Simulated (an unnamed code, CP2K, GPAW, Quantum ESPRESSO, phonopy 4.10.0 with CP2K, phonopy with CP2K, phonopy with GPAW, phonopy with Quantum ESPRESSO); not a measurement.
# Si3Rh (Pm-3m): zone-centre modes from displaced atoms, part 3 of 3

Aim: the zone-centre modes of Si3Rh (Pm-3m) from the forces on displaced atoms, in more than one program.

Quantum ESPRESSO 7.5; DFT LDA, plane waves, GBRV ultrasoft pseudopotentials (first level; the others are named where they enter).

So far, highest optical zone-centre mode (no LO-TO term) (cm⁻¹): step 5 (from forces to phonons, Quantum ESPRESSO LDA (own cell)) 275; step 8 (from forces to phonons, GPAW LDA (own cell)) 271.

The structure was built from a prototype and need not be the compound's stable phase.

## (12) Force constants by phonopy, CP2K PBEsol DZVP-MOLOPT-SR-GTH (own cell)

Level of this step: DFT PBEsol, Gaussian and plane waves, DZVP-MOLOPT-SR-GTH basis, GTH pseudopotentials (phonopy 4.10.0 with CP2K).

Input file phonons.py:

```python
import numpy as np
import phonopy

ph = phonopy.load('phonopy_disp.yaml', produce_fc=False, is_nac=False)
f = np.load('forces.npy')
ph.forces = f - f.mean(axis=1, keepdims=True)
ph.produce_force_constants()
ph.symmetrize_force_constants()
ph.run_qpoints([[0, 0, 0]])
print('THz', np.round(ph.qpoints.frequencies[0], 3))
ph.set_irreps([0, 0, 0], degeneracy_tolerance=0.05)
ph.show_irreps()
```

The run is started by

```sh
$ python phonons.py
```

What it wrote:

```text
THz [-4.431 -4.431 -4.431 -0.    -0.     0.     2.076  2.076  2.076  8.208
  8.208  8.208]

-------------------------------
  Irreducible representations
-------------------------------
q-point: [0. 0. 0.]
Point group: m-3m
Point group at q-point: m-3m

Original rotation matrices:

     1         2         3         4         5         6
 --------  --------  --------  --------  --------  --------
  1  0  0  -1  0  0   0 -1  0   0  1  0  -1  0  0   1  0  0
  0  1  0   0 -1  0   1  0  0  -1  0  0   0 -1  0   0  1  0
  0  0  1   0  0 -1   0  0  1   0  0 -1   0  0  1   0  0 -1

     7         8         9        10        11        12
 --------  --------  --------  --------  --------  --------
[...]
13        14        15        16        17        18
 --------  --------  --------  --------  --------  --------
[...]
37        38        39        40        41        42
[...]
43        44        45        46        47        48
[...]
Transformation matrix:

 1.000  0.000  0.000
 0.000  1.000  0.000
 0.000  0.000  1.000
[...]
C4^2       sgh       C2        sgd       C3        S6
[...]
C2        sgd       C3        S6        C4        S4
[...]
C3        S6        C2        sgd       C3        S6
[...]
C4        S4        C3        S6        C4        S4
[...]
C3        S6        C2        sgd       C3        S6
 --------  --------  --------  --------  --------  --------
[...]
C2        sgd       C3        S6        C4        S4
 --------  --------  --------  --------  --------  --------
[...]
0  0 -1   0  0  1   0  0 -1   0  0  1   0  0 -1   0  0  1
  0 -1  0   0  1  0  -1  0  0   1  0  0   0  1  0   0 -1  0

Character table:

  1 (  -4.431): T1u
    ( 3,   0.0) ( 3, 180.0) ( 1,   0.0) ( 1, 180.0) ( 1, 180.0) ( 1,   0.0)
    ( 1,   0.0) ( 1, 180.0) ( 1, 180.0) ( 1,   0.0) ( 1, 180.0) ( 1,   0.0)
    ( 1, 180.0) ( 1,   0.0) ( 1, 180.0) ( 1,   0.0) ( 0,   0.0) ( 0,   0.0)
[...]
4 (  -0.000): T1u
[...]
7 (   2.076): T2u
[...]
10 (   8.208): T1u
[...]
( 0,   0.0) ( 0,   0.0) ( 1, 180.0) ( 1,   0.0) ( 0,   0.0) ( 0,   0.0)
    ( 1, 180.0) ( 1,   0.0) ( 0,   0.0) ( 0,   0.0) ( 1,   0.0) ( 1, 180.0)
```

Worked out from the results:

* highest optical zone-centre mode (no LO-TO term): 273.8 cm⁻¹
* lowest optical zone-centre mode: -147.8 cm⁻¹

No LO-TO term; unit eigenvectors of the mass-weighted matrix. Modes at Γ, with each element's share of the kinetic energy (negative means imaginary):

```tsv
mode	frequency (cm⁻¹)	symmetry	Rh %	Si %
1	-147.8	T1u	40	60
2	-147.8	T1u	40	60
3	-147.8	T1u	40	60
4	0.0	T1u	55	45
5	0.0	T1u	55	45
6	0.0	T1u	55	45
7	69.3	T2u	0	100
8	69.3	T2u	0	100
9	69.3	T2u	0	100
10	273.8	T1u	5	95
11	273.8	T1u	5	95
12	273.8	T1u	5	95
```

The highest optical mode goes from 275.0 cm⁻¹ in the first level to 273.8 cm⁻¹, in a cell 3.2 % larger.

## (13) The two compared: Quantum ESPRESSO LDA GBRV ultrasoft 40 (own cell) and CP2K PBEsol DZVP-MOLOPT-SR-GTH 800 (own cell)

Numbers from this step:

| Item | Value |
| --- | --- |
| root-mean-square difference | 3.99 cm⁻¹ |
| largest difference | 6.43 cm⁻¹ |

Optical modes, paired by symmetry label. Frequencies side by side, by row:

```tsv
q (reciprocal lattice)	mode	Quantum ESPRESSO LDA GBRV ultrasoft 40 (own cell) (cm⁻¹)	CP2K PBEsol DZVP-MOLOPT-SR-GTH 800 (own cell) (cm⁻¹)
0 0 0	1	-150	-147.8
0 0 0	2	-150	-147.8
0 0 0	3	-150	-147.8
0 0 0	7	75.69	69.26
0 0 0	8	75.69	69.26
0 0 0	9	75.69	69.26
0 0 0	10	275	273.8
0 0 0	11	275	273.8
0 0 0	12	275	273.8
```

The largest difference on the solved modes is 6.4 cm⁻¹, 2.3 % of the first level's highest frequency, on a mode that goes from 76 to 69 cm⁻¹.

## (14) Forces on displaced atoms, GPAW LDA szp(dzp)

Atomic orbitals (szp(dzp)) on a grid make a smaller and less complete basis than plane waves.

This step: DFT LDA, scalar-relativistic, numerical atomic orbitals (szp(dzp)), GPAW PAW setups (GPAW 26.7.0).

Input file forces.py:

```python
import os
import numpy as np
from ase.io import read, write
from gpaw import GPAW, FermiDirac
from glob import glob
from ase.parallel import parprint, world

def calculator(label):
    return GPAW(mode='lcao', basis='szp(dzp)', h=0.14, xc='LDA', kpts={'size': (12, 12, 12), 'gamma': True},
                occupations=FermiDirac(0.1), convergence={'density': 1e-7}, maxiter=200, txt=label + '.txt')

forces = []
for name in sorted(glob('POSCAR-*')):
    atoms = read(name, format='vasp')
    atoms.calc = calculator(name.replace('POSCAR', 'disp'))
    forces.append(atoms.get_forces())
    parprint(name, 'energy', round(atoms.get_potential_energy(), 6), 'eV  largest force', round(float(abs(forces[-1]).max()), 5), 'eV/A', flush=True)
if world.rank == 0:
    np.save('forces.npy', np.array(forces))
```

Input file POSCAR:

```
Rh Si
 1.0000000000000000
     3.7736448999999994    0.0000000000000000    0.0000000000000000
     0.0000000000000000    3.7736448999999994    0.0000000000000000
     0.0000000000000000    0.0000000000000000    3.7736448999999994
 Rh  Si 
   1   3
Direct
  0.0000000000000000  0.0000000000000000  0.0000000000000000
  0.0000000000000000  0.5000000000000000  0.5000000000000000
  0.5000000000000000  0.0000000000000000  0.5000000000000000
  0.5000000000000000  0.5000000000000000  0.0000000000000000
```

Input file displace.py:

```python
import phonopy
from phonopy.interface.calculator import read_crystal_structure, write_supercells_with_displacements

cell, info = read_crystal_structure('POSCAR', interface_mode='vasp')
ph = phonopy.Phonopy(cell, supercell_matrix=[1, 1, 1], primitive_matrix='P')
ph.generate_displacements(distance=0.02)
write_supercells_with_displacements('vasp', ph.supercell, ph.supercells_with_displacements)
ph.save('phonopy_disp.yaml')
print(len(ph.supercells_with_displacements), 'displaced supercells of', len(ph.supercell), 'atoms')
```

The run is started by

```sh
$ python displace.py
$ mpirun -n 4 gpaw python forces.py
```

What it wrote:

```text
POSCAR-001 energy -24.963117 eV  largest force 0.09086 eV/A
```

The run was cut off at its time limit.

The time allotted to this level ran out, so this level gives no phonons.

## (15) All levels side by side

Results are set side by side.

Optical modes at the zone centre, no LO-TO term. Levels:

```tsv
level	volume (Å³/atom)	highest (cm⁻¹)	median (cm⁻¹)	lowest optical (cm⁻¹)	imaginary modes
Quantum ESPRESSO LDA GBRV ultrasoft 40 (own cell)	13.44	275	75.7	-150	3
GPAW LDA 500 (own cell)	13.56	270.8	66.7	-150.3	3
CP2K PBEsol DZVP-MOLOPT-SR-GTH 800 (own cell)	13.86	273.8	69.3	-147.8	3
```

The highest mode spans 270.8 to 275.0 cm⁻¹ over the rows.

## (16) What came out

| Property | Result |
| --- | --- |
| space group after relaxation | Pm-3m |
| highest and lowest optical mode, Quantum ESPRESSO LDA GBRV ultrasoft 40 (own cell) | 275 and -150 cm⁻¹ |
| highest and lowest optical mode, GPAW LDA 500 (own cell) | 271 and -150 cm⁻¹ |
| highest and lowest optical mode, CP2K PBEsol DZVP-MOLOPT-SR-GTH 800 (own cell) | 274 and -148 cm⁻¹ |
| highest optical zone-centre mode (no LO-TO term) (first level) | 275 cm⁻¹ |

With Quantum ESPRESSO LDA the optical modes of Si3Rh at the zone centre run from 150i to 275 cm⁻¹, so the structure is a saddle point at this level. Each in its own relaxed cell, CP2K PBEsol DZVP-MOLOPT-SR-GTH 800 misses Quantum ESPRESSO LDA GBRV ultrasoft 40 by 1.5 %, and GPAW LDA 500, the farthest, misses it by 2.1 % of its highest frequency (root mean square). GPAW LDA 500 (own cell) and CP2K PBEsol DZVP-MOLOPT-SR-GTH 800 (own cell) stand 0.97 % apart by the same measure, nearer to each other than either is to the first. The cell of CP2K PBEsol DZVP-MOLOPT-SR-GTH 800 differs by 3.2 % in volume, so its closeness in frequency holds a cancellation. Imaginary modes count as negative numbers here; near zero a small change of the force constants moves a frequency far, so these shares overstate differences in soft modes and another measure could rank the levels otherwise. No phonons were obtained from GPAW LDA szp(dzp). Every level has imaginary modes at the zone centre, so this structure is a saddle point. These are harmonic frequencies at zero temperature: anharmonic shifts and linewidths and thermal expansion are left out. In a metal the frequencies hang on the k mesh and the smearing, most of all near Kohn anomalies. The runs are without spin polarisation, although the cell has an odd electron count or an open d or f shell, so a magnetic state was not tested. The unnamed code's run uses PAW files made for PBE under another functional. The structure is a hypothetical one, built on a prototype. The electrons are smeared by 0.0999611 and 0.1 eV in the forces, which acts like an electron temperature; in a metal or semimetal, modes can move by several per cent with it and with the k mesh.

[Host names and launcher messages were left out of these logs when they were recorded.]

[Logs are printed without paths, hosts, clocks, repeated set-up lines and the standing remarks that a program may print on its own settings, such as how far it seeks lower states.]

[Hosts, paths, dates, database ids (printed as entryN), source tags and the programs' standing remarks are cut or masked in the printed files.]
